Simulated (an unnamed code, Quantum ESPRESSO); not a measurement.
# Cl-SiSi-Cl chair, 1 layer: the dipole at a withheld member of a series

How the rows were computed: Quantum ESPRESSO 7.5, PBE, GBRV ultrasoft. Cell and atoms are relaxed without a field with a D3(BJ) correction and then held. Sawtooth field with dipole correction, 17 Å of vacuum in the starting cell, Fermi-Dirac smearing of 0.002 Ry; bands along a path at each field. The series steps the field along the normal.

```
field along the normal  dipole (e Å)
                 0 V/Å        0.0000
              0.05 V/Å        0.0204
               0.1 V/Å        0.0409
               0.2 V/Å        0.0818
               0.3 V/Å        0.1228
```

To predict: What is the dipole at 0.4 V/Å?

**Fit.** The rows at 0.2 V/Å and 0.3 V/Å give a slope of (0.1228 − (0.0818))/(0.3 − (0.2)) = 0.41, so a straight line gives 0.1638 e Å. A parabola through these and the row at 0.1 V/Å gives 0.1639 e Å.

**Check.** 0.1637 e Å. The line misses by +0.0001 and the parabola by +0.0002 e Å. Both misses are under 5 % of the step from the nearer row.

Caveats: Ions are held; semilocal gaps are too small; in strong fields empty levels can belong to the vacuum; one stacking. Members without a usable value, or on the other side of zero field or charge, are not listed.

Measured cost of this study's runs, whether or not they are used above (PBE, SiCl, 4 atoms), all on 4 MPI ranks of Intel Xeon Platinum 8375C at 2.90GHz (Ice Lake), shared host:

| program | run | k-mesh | cutoff | runs | wall time |
| --- | --- | --- | --- | --- | --- |
| Quantum ESPRESSO's pw.x | SCF | 12×12×1 | 40 Ry | 11 | 63 to 91 s each |
| Quantum ESPRESSO's pp.x | post-processing | – | – | 11 | 1.5 to 4.8 s each |
| Quantum ESPRESSO's pw.x | bands at fixed density | – | 40 Ry | 11 | 16 to 27 s each |

Each time is that of one step. Some steps read the files of earlier runs, which need not all be listed here.

[Logs are printed without paths, hosts, clocks, repeated set-up lines and the standing remarks that a program may print on its own settings, such as how far it seeks lower states.]
